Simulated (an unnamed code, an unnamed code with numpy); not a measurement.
Computed results, one entry a study.

```
! title: Carriers in BN (6H polytype, cell built by hand)
! method: DFT r2SCAN, scalar-relativistic, plane waves, PAW; PAW set soft_1
! program: the unnamed code and the unnamed code with numpy post-processing
! settings of one run: cutoff 600 eV, 9×9×2 k-mesh, fixed occupations, PAW set soft 1
! cost: 5 runs, 93 s in all on 4 threads of Arm Neoverse V1, shared host (the runs of this entry)
! notes: Semilocal functionals usually give gaps that are too small, and light masses that are too light along with them. The cell was built by hand with ideal stacking and relaxed free-standing, without a substrate.
! gap: 5.747 eV, indirect
! valence-band maximum: Γ
! conduction-band minimum: M
! electron masses (mₑ): 0.333, 0.88, 1.81
! electron valleys: 3
! hole masses along [100], from the top branch down (mₑ): 1.49, 0.335, 1.27
! hole masses along [001], from the top branch down (mₑ): 1.23, 1.23, 0.23
! Seebeck coefficient at 300 K, n-type 1e19 cm⁻³ (x, y, z): -351, -351, -364 µV/K
! Seebeck coefficient at 300 K, p-type 1e19 cm⁻³ (x, y, z): 353, 353, 362 µV/K
CELL_PARAMETERS angstrom
2.54879 0.00000 0.00000
-1.27439 2.20731 0.00000
0.00000 0.00000 12.54024
ATOMIC_POSITIONS crystal
B 0.00000 0.00000 0.99972
B 0.33333 0.66667 0.16711
B 0.66667 0.33333 0.33322
B 0.00000 0.00000 0.49972
B 0.66667 0.33333 0.66711
B 0.33333 0.66667 0.83322
N 0.00000 0.00000 0.12539
N 0.33333 0.66667 0.29171
N 0.66667 0.33333 0.45786
N 0.00000 0.00000 0.62539
N 0.66667 0.33333 0.79171
N 0.33333 0.66667 0.95786
```

[Launcher and loader lines and one remark on files are left out of these logs.]

[Logs are printed without paths, hosts, clocks, repeated set-up lines and the standing remarks that a program may print on its own settings, such as how far it seeks lower states.]

[Hosts, paths, dates, database ids (printed as entryN), source tags and the programs' standing remarks are cut or masked in the printed files.]
